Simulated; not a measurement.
# Barriers and T(E) in SiC/Mg, part 4 of 5

Is SiC/Mg a contact for electrons or for holes? The semiconductor is SiC zinc blende(111), undoped, with its far face capped by hydrogen, and the metal is Mg hcp(0001), with SiC wurtzite(0001) between them (whole bilayers). After relaxation the nearest pair at the metal is Mg–Si at 2.92 Å, at a slant. The common net has a side of 3.094 Å, which strains the semiconductor by -0.1 %, the layer between by +0.1 % and the metal by -3.0 %, against typed lattice constants near PBE's. The first steps treat the bulk crystals alone.

PBE DFT, plane waves, PAW files (the session's first sound run).

So far, transmission at the Fermi level (a spin, zone mean): step 5 (the contact's transmission, atomic planes in the barrier 8 …) 5.3e-4. Also channels of the lower lead: step 5 0.00926.

## Step 6: T(E) from the semiconductor into the metal, atomic planes in the barrier 16, gap between the electrodes 22.64 Å

Level of this step: PBE DFT, plane waves, PAW files; ballistic transmission by layer matching between semi-infinite leads.

System of this step: SiC/Mg. The cell holds 43 atoms: 15 C, 15 Si, 12 Mg and 1 H. Its edges and angles: a = 3.094 Å, b = 3.094 Å, c = 82.253 Å, α = 90.0°, β = 90.0°, γ = 120.0°. Regions: left electrode, 14 atoms (7 C and 7 Si); barrier, 16 atoms (8 C and 8 Si); right electrode, 12 atoms (12 Mg). Vacuum lies along c.

A thicker layer between them.

Input file input.yaml:

```yaml
crystal:
  lattice:
    - [3.094, 0.0, 0.0]
    - [-1.547, 2.6794825993, 0.0]
    - [0.0, 0.0, 82.2531463571]
  atoms:
    - { symbol: C, position: [0.66666667, 0.33333333, 0.0984764761] }
    - { symbol: Si, position: [0.0, 0.0, 0.1061666842] }
    - { symbol: C, position: [0.0, 0.0, 0.1292239978] }
    - { symbol: Si, position: [0.33333333, 0.66666667, 0.1369142059] }
    - { symbol: C, position: [0.33333333, 0.66666667, 0.1599715195] }
    - { symbol: Si, position: [0.66666667, 0.33333333, 0.1676617276] }
    - { symbol: C, position: [0.66666667, 0.33333333, 0.1907190412] }
    - { symbol: Si, position: [0.0, 0.0, 0.1984092493] }
    - { symbol: C, position: [0.0, 0.0, 0.2214665629] }
    - { symbol: Si, position: [0.33333333, 0.66666667, 0.229156771] }
    - { symbol: C, position: [0.33333333, 0.66666667, 0.2522140846] }
    - { symbol: Si, position: [0.66666667, 0.33333333, 0.2599042927] }
    - { symbol: C, position: [0.66666667, 0.33333333, 0.2829639433] }
    - { symbol: Si, position: [0.0, 0.0, 0.2906153148] }
    - { symbol: C, position: [0.0, 0.0, 0.3136782162] }
    - { symbol: Si, position: [0.33333333, 0.66666667, 0.3213795796] }
    - { symbol: C, position: [0.33333333, 0.66666667, 0.3445214455] }
    - { symbol: Si, position: [0.0, 0.0, 0.3522141518] }
    - { symbol: C, position: [0.0, 0.0, 0.3753590765] }
    - { symbol: Si, position: [0.33333333, 0.66666667, 0.3830402396] }
    - { symbol: C, position: [0.33333333, 0.66666667, 0.4062287936] }
    - { symbol: Si, position: [0.0, 0.0, 0.4139214999] }
    - { symbol: C, position: [0.0, 0.0, 0.4370664246] }
    - { symbol: Si, position: [0.33333333, 0.66666667, 0.4447475876] }
    - { symbol: C, position: [0.33333333, 0.66666667, 0.4679361416] }
    - { symbol: Si, position: [0.0, 0.0, 0.4756288479] }
    - { symbol: C, position: [0.0, 0.0, 0.4987737726] }
    - { symbol: Si, position: [0.33333333, 0.66666667, 0.5064549357] }
    - { symbol: C, position: [0.33333333, 0.66666667, 0.5296434896] }
    - { symbol: Si, position: [0.0, 0.0, 0.5376595442] }
    - { symbol: Mg, position: [0.33333333, 0.66666667, 0.5658182493] }
    - { symbol: Mg, position: [0.0, 0.0, 0.59745423] }
    - { symbol: Mg, position: [0.33333333, 0.66666667, 0.6287732579] }
    - { symbol: Mg, position: [0.0, 0.0, 0.6605647707] }
    - { symbol: Mg, position: [0.33333333, 0.66666667, 0.6923562834] }
    - { symbol: Mg, position: [0.0, 0.0, 0.7241477961] }
    - { symbol: Mg, position: [0.33333333, 0.66666667, 0.7559393089] }
    - { symbol: Mg, position: [0.0, 0.0, 0.7877308216] }
    - { symbol: Mg, position: [0.33333333, 0.66666667, 0.8195223343] }
    - { symbol: Mg, position: [0.0, 0.0, 0.8513138471] }
    - { symbol: Mg, position: [0.33333333, 0.66666667, 0.8831053598] }
    - { symbol: Mg, position: [0.0, 0.0, 0.9148968725] }
    - { symbol: H, position: [0.66666667, 0.33333333, 0.0851031275] }
kpoints:
  mp_grid: { grid: [12, 12, 1] }
scf:
  occupations: { method: fermi_dirac, width: 0.1 }
  max_iter: 150
hamiltonian:
  xc: pbe
efield:
  axis: 3
  dipole_correction: true
output:
  transmission:
    kmesh: [18, 18]
    e_range: [-2.5, 2.5]
    de: 0.05
    leads: [[5, 7], [36, 38]]
  dos: { projected: true, e_range: [-6, 5], de: 0.05 }
  write_potential: true
  write_density: true
  volumetric_format: npy
```

The run is started by

```console
$ dft run input.yaml --threads 4 --pin off --max-ram 10240MiB --backend cpu --events-out ev --progress --plain --runs-dir out
```

Numbers of over 12 decimals in the logs are rounded to 6 here.

The log of the run:

```text
[...]
Crystal: 43 atoms, lattice volume = 681.905 Å³
Basis set: ecut = 420 eV, 13247 PW (Γ)
Bands: 164, of which v1, the nominal top of the filled ones, is band 121 counted from 1 (120 counted from 0)
Symmetry: 6 space group operations
[...]
k-points: 19 of 144 (time reversal used)
[...]
SCF iter   1: F=—  HF=-36408.074698 eV  |F-HF|=—  |Δ(HF+E_count)|=         —  Δρ=3.00e-3  dr2=1.05e1  ethr=1.77e-3  p=-0.034 e·Å  D=-9.04e-3 V/Å  ΔV_dip=0.74 eV  dr2_dipole=6.13e0  V_vac-E_F(+/−)=3.30/2.85 eV  ⟨swp⟩=11.4  Hψ=18294  notcnv=0  defer=298
[...]
SCF iter  24: F=-36407.962350 eV  HF=-36407.962350 eV  |F-HF|=5.25e-8  |Δ(HF+E_count)|=   8.93e-9  Δρ=2.79e-7  dr2=1.85e-8  ethr=4.15e-11  p=-0.037 e·Å  D=-9.82e-3 V/Å  ΔV_dip=0.81 eV  dr2_dipole=3.45e-8  V_vac-E_F(+/−)=3.37/2.84 eV  ⟨swp⟩=1.0  Hψ=6066  notcnv=0
[...]
SCF 1 converged in 24 iterations: F = -36407.962350 eV  dr2 = 1.85e-8
[...]
transmission: 285 of 2849 steps passed
transmission: 572 of 2849 steps passed
[...]
transmission: 2849 of 2849 steps passed
[...]
SCF converged after 24 iterations
Free energy (F): -36407.962350 eV
[...]
Internal energy: -36407.762237 eV  (E = F + TS)
E sigma→0 (E₀):  -36407.862294 eV
Entropy (-TS):   -0.200113 eV (-4.654 meV/atom)
Fermi energy:    6.854709 eV
Dipole field:    D = -0.009953 V/Å  (p = -0.037508 e·Å, saw-weighted, corrected)
Work function:   Φ+ = 3.3777 eV (in doubt: plateau slope 1.8e0 eV/Å)   Φ− = 2.8354 eV (in doubt: plateau slope 3.9e-2 eV/Å)
[...]
--- Band table (eV; the first three rows and the last of 19) ---
  k-point 0: bands = [... 117 lower, 5.3977, 5.3977, 5.5303, 5.5303, 6.1080, 6.9520, 7.8339, 8.7315, ... 39 higher]
  k-point 1: bands = [... 117 lower, 5.2660, 5.3210, 5.3498, 5.4544, 6.2278, 7.0731, 7.9546, 8.8521, ... 39 higher]
  k-point 2: bands = [... 117 lower, 5.0867, 5.1543, 5.2323, 5.6491, 6.5866, 7.4298, 8.3063, 9.1968, ... 39 higher]
  k-point 18: bands = [... 117 lower, 6.7130, 6.7250, 6.8745, 6.9065, 6.9622, 7.0680, 7.0854, 7.2729, ... 39 higher]
--- Transmission ---
  basis      : 73 plane waves across, 77 finite elements along
  points     : 37, standing for a mesh of 18 x 18
[...]
channels       : 9.259259e-3 a spin
[...]
slowest decay  : 0.0642 /Å at (0.4444, 0.0000)
[...]
channels       : 8.734568e-1 a spin
[...]
slowest decay  : 0.0126 /Å at (0.1667, 0.1667)
  junction   : crystal 0 to crystal 1, 19.48 to 60.17 Å
    transmission   : 7.401613e-6 a spin
[...]
```

It took 4.8 min on 4 threads of Arm Neoverse V1, shared host; peak memory 3.7 GiB; 19 min of CPU time.

Numbers from this step:

| Quantity | Value |
| --- | --- |
| free energy | -36407.9623 eV |
| Fermi energy | 6.855 eV |
| transmission at the Fermi level (a spin, zone mean) | 7.40e-6 |
| potential step in the lower lead | 67.1 meV |
| potential step in the upper lead | 17.7 meV |

One spin. Transmission, zone mean against energy, zero at the Fermi level:

energy (eV), transmission, zone mean and a bar:
```
    -2.50      0.200 #########################
    -2.35      0.144 ##################
    -2.25      0.160 ####################
    -2.10      0.101 #############
    -1.95      0.034 ####
    -1.80      0.010 #
    -1.70      0.000 
    -1.55      0.000 
    -1.40      0.000 
    -1.30      0.000 
    -1.15      0.000 
    -1.00      0.000 
    -0.90      0.000 
    -0.75      0.000 
    -0.60      0.000 
    -0.45      0.000 
    -0.35      0.000 
    -0.20      0.000 
    -0.05      0.000 
     0.00      0.000 
     0.05      0.000 
     0.20      0.000 
     0.35      0.000 
     0.45      0.000 
     0.60      0.000 
     0.75      0.000 
     0.90      0.000 
     1.00      0.000 
     1.15      0.000 
     1.30      0.001 
     1.40      0.001 
     1.55      0.051 #######
     1.60      0.063 ########
     1.70      0.044 ######
     1.80      0.055 #######
     1.95      0.141 ##################
     2.10      0.163 #####################
     2.20      0.235 ##############################
     2.25      0.222 ############################
     2.35      0.157 ####################
     2.40      0.190 ########################
     2.50      0.188 ########################
```

One spin. Table of open channels, zone mean by energy, zero at the Fermi level:

```csv
energy (eV),lower lead,upper lead
-2.400,0.972,0.836
-2.200,0.676,0.873
-2.000,0.472,0.929
-1.800,0.306,0.944
-1.600,0.157,0.907
-1.400,0,0.966
-1.200,0,1.00
-1.000,0,1.02
-0.800,0,0.910
-0.600,0,0.855
-0.400,0,0.787
-0.200,0,0.892
0.000,0.00926,0.873
0.200,0.0648,0.929
0.400,0.102,0.954
0.600,0.139,1.05
0.800,0.176,1.27
1.000,0.231,1.27
1.200,0.306,1.25
1.400,0.343,1.32
1.600,0.472,1.32
1.800,0.528,1.21
2.000,0.602,1.28
2.200,0.639,1.34
2.400,0.769,1.47
```

Transmission over k1 and k2. At 0.0000 eV from the Fermi level.

Ten even steps from '_' (0.00 × 1e-4) to '@' (7.99 × 1e-4):
```
____________________________________
____________________________________
____________________________________
____________________________________
____________________________________
____________________________________
____________________________________
____________________________________
@@__________________________________
____________________________________
____________________________________
____________________________________
____________________________________
____________________________________
____________________________________
____________________________________
____________________________________
@@________________@@________________
```
Columns: k1 (b1) from -0.5 to 0.444; rows upwards: k2 (b2) from -0.5 to 0.444.

Projected DOS an atom over height of the atomic layer and energy from the Fermi level. Layers: H C Si C Si C Si C Si C Si C Si C Si C Si C Si C Si C Si C Si C Si C Si C Si Mg Mg Mg Mg Mg Mg Mg Mg Mg Mg Mg Mg; projections on atoms miss part of the total, and the computed bands can run out at the top of the range; a column is the mean of 3 neighbouring layers, the last of those left over.

Ten even steps from '0' (0.00 states/eV) to '9' (0.79 states/eV), each cell a mean:
```
333233434320000
334343323320000
334343434320000
234343433320000
212222323321100
111112433211111
011111211111111
001010000011111
000000000021112
000000000021111
000000000021111
000000000011112
000000000022223
121211011223333
253523232433333
375746464643333
485758696733333
476758676733333
476757575733332
475756464632222
454545454522222
444444343421111
```
Columns: height of the atomic layer (Å) from 7.94 to 75.2 (not evenly spaced); rows upwards: energy from the Fermi level (eV) from -6 to 5.

The semiconductor's channels close between -1.45 and -0.05 eV. In the worse lead the potential repeats within 67 meV, which the program flags as too much for a lead, so a field runs through the lead, as a polar stacking gives, or the lead is short. At one or more of this run's solves the program warned of density in the dipole ramp over its bound, where dipole, forces and levels can be off.

## Step 7: The first cell with another functional

This step: LDA DFT, plane waves, PAW files; ballistic transmission by layer matching between semi-infinite leads.

System of this step: SiC/Mg. The cell holds 35 atoms: 11 C, 11 Si, 12 Mg and 1 H. Cell: a = 3.094 Å, b = 3.094 Å, c = 72.102 Å, α = 90.0°, β = 90.0°, γ = 120.0°. Regions: left electrode, 14 atoms (7 C and 7 Si); barrier, 8 atoms (4 C and 4 Si); right electrode, 12 atoms (12 Mg). Vacuum lies along c.

The first cell is run again with another functional of like gap, which tests the alignment more than the gap.

Input file input.yaml:

```yaml
crystal:
  lattice:
    - [3.094, 0.0, 0.0]
    - [-1.547, 2.6794825993, 0.0]
    - [0.0, 0.0, 72.1018992989]
  atoms:
    - { symbol: C, position: [0.66666667, 0.33333333, 0.1123410074] }
    - { symbol: Si, position: [0.0, 0.0, 0.1211139221] }
    - { symbol: C, position: [0.0, 0.0, 0.1474174815] }
    - { symbol: Si, position: [0.33333333, 0.66666667, 0.1561903962] }
    - { symbol: C, position: [0.33333333, 0.66666667, 0.1824939556] }
    - { symbol: Si, position: [0.66666667, 0.33333333, 0.1912668703] }
    - { symbol: C, position: [0.66666667, 0.33333333, 0.2175704296] }
    - { symbol: Si, position: [0.0, 0.0, 0.2263433444] }
    - { symbol: C, position: [0.0, 0.0, 0.2526469037] }
    - { symbol: Si, position: [0.33333333, 0.66666667, 0.2614198185] }
    - { symbol: C, position: [0.33333333, 0.66666667, 0.2877233778] }
    - { symbol: Si, position: [0.66666667, 0.33333333, 0.2964962926] }
    - { symbol: C, position: [0.66666667, 0.33333333, 0.3228025179] }
    - { symbol: Si, position: [0.0, 0.0, 0.3315311282] }
    - { symbol: C, position: [0.0, 0.0, 0.3578410621] }
    - { symbol: Si, position: [0.33333333, 0.66666667, 0.3666267027] }
    - { symbol: C, position: [0.33333333, 0.66666667, 0.3930267185] }
    - { symbol: Si, position: [0.0, 0.0, 0.4018024832] }
    - { symbol: C, position: [0.0, 0.0, 0.4282059885] }
    - { symbol: Si, position: [0.33333333, 0.66666667, 0.4369685847] }
    - { symbol: C, position: [0.33333333, 0.66666667, 0.4634218618] }
    - { symbol: Si, position: [0.0, 0.0, 0.4725664989] }
    - { symbol: Mg, position: [0.33333333, 0.66666667, 0.5046896762] }
    - { symbol: Mg, position: [0.0, 0.0, 0.5407796958] }
    - { symbol: Mg, position: [0.33333333, 0.66666667, 0.5765081386] }
    - { symbol: Mg, position: [0.0, 0.0, 0.6127755875] }
    - { symbol: Mg, position: [0.33333333, 0.66666667, 0.6490430364] }
    - { symbol: Mg, position: [0.0, 0.0, 0.6853104853] }
    - { symbol: Mg, position: [0.33333333, 0.66666667, 0.7215779342] }
    - { symbol: Mg, position: [0.0, 0.0, 0.7578453831] }
    - { symbol: Mg, position: [0.33333333, 0.66666667, 0.7941128321] }
    - { symbol: Mg, position: [0.0, 0.0, 0.830380281] }
    - { symbol: Mg, position: [0.33333333, 0.66666667, 0.8666477299] }
    - { symbol: Mg, position: [0.0, 0.0, 0.9029151788] }
    - { symbol: H, position: [0.66666667, 0.33333333, 0.0970848212] }
kpoints:
  mp_grid: { grid: [12, 12, 1] }
scf:
  occupations: { method: fermi_dirac, width: 0.1 }
  max_iter: 150
hamiltonian:
  xc: lda
efield:
  axis: 3
  dipole_correction: true
output:
  transmission:
    kmesh: [18, 18]
    e_range: [-2.5, 2.5]
    de: 0.05
    leads: [[5, 7], [28, 30]]
  dos: { projected: true, e_range: [-6, 5], de: 0.05 }
  write_potential: true
  write_density: true
  volumetric_format: npy
```

The log of the run:

```text
[...]
Crystal: 35 atoms, lattice volume = 597.748 Å³
Basis set: ecut = 420 eV, 11641 PW (Γ)
Bands: 140, of which v1, the nominal top of the filled ones, is band 105 counted from 1 (104 counted from 0)
Symmetry: 6 space group operations
[...]
k-points: 19 of 144 (time reversal used)
[...]
SCF iter   1: F=—  HF=-32208.044214 eV  |F-HF|=—  |Δ(HF+E_count)|=         —  Δρ=6.77e-3  dr2=3.32e0  ethr=1.77e-3  p=-0.065 e·Å  D=-1.96e-2 V/Å  ΔV_dip=1.41 eV  dr2_dipole=1.30e0  V_vac-E_F(+/−)=3.84/2.53 eV  ⟨swp⟩=11.1  Hψ=14527  notcnv=0  defer=211
[...]
SCF iter  16: F=-32207.899544 eV  HF=-32207.899544 eV  |F-HF|=1.80e-8  |Δ(HF+E_count)|=   2.24e-9  Δρ=1.10e-6  dr2=2.15e-8  ethr=4.78e-11  p=-0.035 e·Å  D=-1.07e-2 V/Å  ΔV_dip=0.77 eV  dr2_dipole=3.87e-9  V_vac-E_F(+/−)=3.73/3.05 eV  ⟨swp⟩=18.8  Hψ=11751  notcnv=0
[...]
SCF 1 converged in 16 iterations: F = -32207.899544 eV  dr2 = 2.15e-8
[...]
transmission: 222 of 2220 steps passed
transmission: 444 of 2220 steps passed
[...]
transmission: 2220 of 2220 steps passed
[...]
SCF converged after 16 iterations
Free energy (F): -32207.899544 eV
[...]
Internal energy: -32207.697580 eV  (E = F + TS)
E sigma→0 (E₀):  -32207.798562 eV
Entropy (-TS):   -0.201964 eV (-5.770 meV/atom)
Fermi energy:    6.057125 eV
Dipole field:    D = -0.010672 V/Å  (p = -0.035254 e·Å, saw-weighted, corrected)
Work function:   Φ+ = 3.7267 eV (in doubt: plateau slope 5.7e-1 eV/Å)   Φ− = 3.0484 eV
[...]
--- Band table (eV; the first three rows and the last of 19) ---
  k-point 0: bands = [... 101 lower, 4.6168, 4.6168, 4.7779, 4.7779, 5.3043, 6.1434, 7.0213, 7.9166, ... 31 higher]
  k-point 1: bands = [... 101 lower, 4.4759, 4.5537, 4.5812, 4.7051, 5.4229, 6.2639, 7.1416, 8.0366, ... 31 higher]
  k-point 2: bands = [... 101 lower, 4.3330, 4.3580, 4.4880, 4.8764, 5.7791, 6.6193, 7.4925, 8.3799, ... 31 higher]
  k-point 18: bands = [... 101 lower, 5.9200, 5.9451, 6.0741, 6.1069, 6.1922, 6.2759, 6.2952, 6.5015, ... 31 higher]
--- Transmission ---
  basis      : 73 plane waves across, 60 finite elements along
  points     : 37, standing for a mesh of 18 x 18
[...]
channels       : 9.259259e-3 a spin
[...]
slowest decay  : 0.0800 /Å at (0.4444, 0.0000)
[...]
channels       : 8.734568e-1 a spin
[...]
slowest decay  : 0.0036 /Å at (0.1667, 0.1667)
  junction   : crystal 0 to crystal 1, 19.48 to 48.80 Å
    transmission   : 5.235485e-4 a spin
[...]
```

Wall time 3.4 min (4 threads); peak memory 2.8 GiB.

This step gave:

- free energy: -32207.8995 eV
- Fermi energy: 6.057 eV
- transmission at the Fermi level (a spin, zone mean): 5.24e-4
- potential step in the lower lead: 50.9 meV
- potential step in the upper lead: 11.9 meV

One spin. Table of transmission, zone mean by energy, zero at the Fermi level:

energy (eV), transmission, zone mean and a bar:
```
    -2.50      0.201 #######################
    -2.35      0.173 ####################
    -2.15      0.120 ##############
    -2.00      0.081 #########
    -1.80      0.035 ####
    -1.65      0.014 ##
    -1.45      0.003 
    -1.30      0.000 
    -1.10      0.000 
    -0.95      0.000 
    -0.80      0.000 
    -0.60      0.000 
    -0.45      0.000 
    -0.25      0.000 
    -0.10      0.000 
     0.00      0.001 
     0.10      0.002 
     0.25      0.004 #
     0.45      0.007 #
     0.60      0.008 #
     0.80      0.012 #
     0.95      0.014 ##
     1.10      0.023 ###
     1.20      0.059 #######
     1.30      0.034 ####
     1.45      0.038 ####
     1.65      0.079 #########
     1.80      0.116 ##############
     2.00      0.182 #####################
     2.15      0.211 #########################
     2.20      0.242 ############################
     2.35      0.254 ##############################
     2.40      0.257 ##############################
     2.50      0.230 ###########################
```

One spin. Table of open channels, zone mean by energy, zero at the Fermi level:

```csv
energy (eV),lower lead,upper lead
-2.50,1.17,0.818
-2.35,0.972,0.873
-2.25,0.824,0.873
-2.10,0.676,0.910
-1.95,0.472,0.929
-1.80,0.398,0.944
-1.70,0.306,0.926
-1.55,0.157,0.929
-1.40,0.0648,0.985
-1.30,0,1.00
-1.15,0,1.00
-1.00,0,1.04
-0.90,0,0.966
-0.75,0,0.948
-0.60,0,0.929
-0.45,0,0.806
-0.35,0,0.836
-0.20,0,0.892
-0.05,0,0.873
0.00,0.00926,0.873
0.05,0.00926,0.929
0.20,0.0648,0.929
0.35,0.0648,0.991
0.45,0.120,0.972
0.60,0.139,1.05
0.75,0.176,1.32
0.90,0.213,1.27
1.00,0.213,1.29
1.15,0.306,1.25
1.30,0.343,1.25
1.40,0.343,1.32
1.55,0.435,1.32
1.70,0.472,1.29
1.80,0.528,1.29
1.95,0.602,1.28
2.10,0.602,1.32
2.25,0.639,1.45
2.35,0.713,1.48
2.50,0.843,1.48
```

Transmission over k1 and k2. At 0.0000 eV from the Fermi level.

Ten even steps from '0' (0.0000) to '9' (0.0565):
```
000000000000000000
000000000000000000
000000000000000000
000000000000000000
000000000000000000
000000000000000000
000000000000000000
000000000000000000
900000000000000000
000000000000000000
000000000000000000
000000000000000000
000000000000000000
000000000000000000
000000000000000000
000000000000000000
000000000000000000
900000000900000000
```
Columns: k1 (b1) from -0.5 to 0.444; rows upwards: k2 (b2) from -0.5 to 0.444.

Projected DOS an atom over height of the atomic layer and energy from the Fermi level. Layers: H C Si C Si C Si C Si C Si C Si C Si C Si C Si C Si C Si Mg Mg Mg Mg Mg Mg Mg Mg Mg Mg Mg Mg; projections on atoms miss part of the total, and the computed bands can run out at the top of the range; a column is the mean of 3 neighbouring layers, the last of those left over.

Ten even steps from '0' (0.000 states/eV) to '9' (0.693 states/eV), each cell a mean:
```
333343420000
345453430000
344344530000
234443430000
222233321111
112122421111
011111221111
011110021111
000000021212
000000022111
000000022111
000000011122
000000022323
232412133334
364635353334
485857563444
496869654433
486869763333
487868753343
485766553333
455656542232
544545442212
```
Columns: height of the atomic layer (Å) from 7.94 to 63.8 (not evenly spaced); rows upwards: energy from the Fermi level (eV) from -6 to 5.

The semiconductor's channels close between -1.40 and +0.00 eV. In the worse lead the potential repeats within 51 meV, which the program flags as too much for a lead, so a field runs through the lead, as a polar stacking gives, or the lead is short. At one or more of this run's solves the program warned of density in the dipole ramp over its bound, where dipole, forces and levels can be off.

(Continued in part 5 of 5.)

[Logs are printed without paths, hosts, clocks, repeated set-up lines and the standing remarks that a program may print on its own settings, such as how far it seeks lower states.]

[Hosts, paths, dates, database ids (printed as entryN), source tags and the programs' standing remarks are cut or masked in the printed files.]
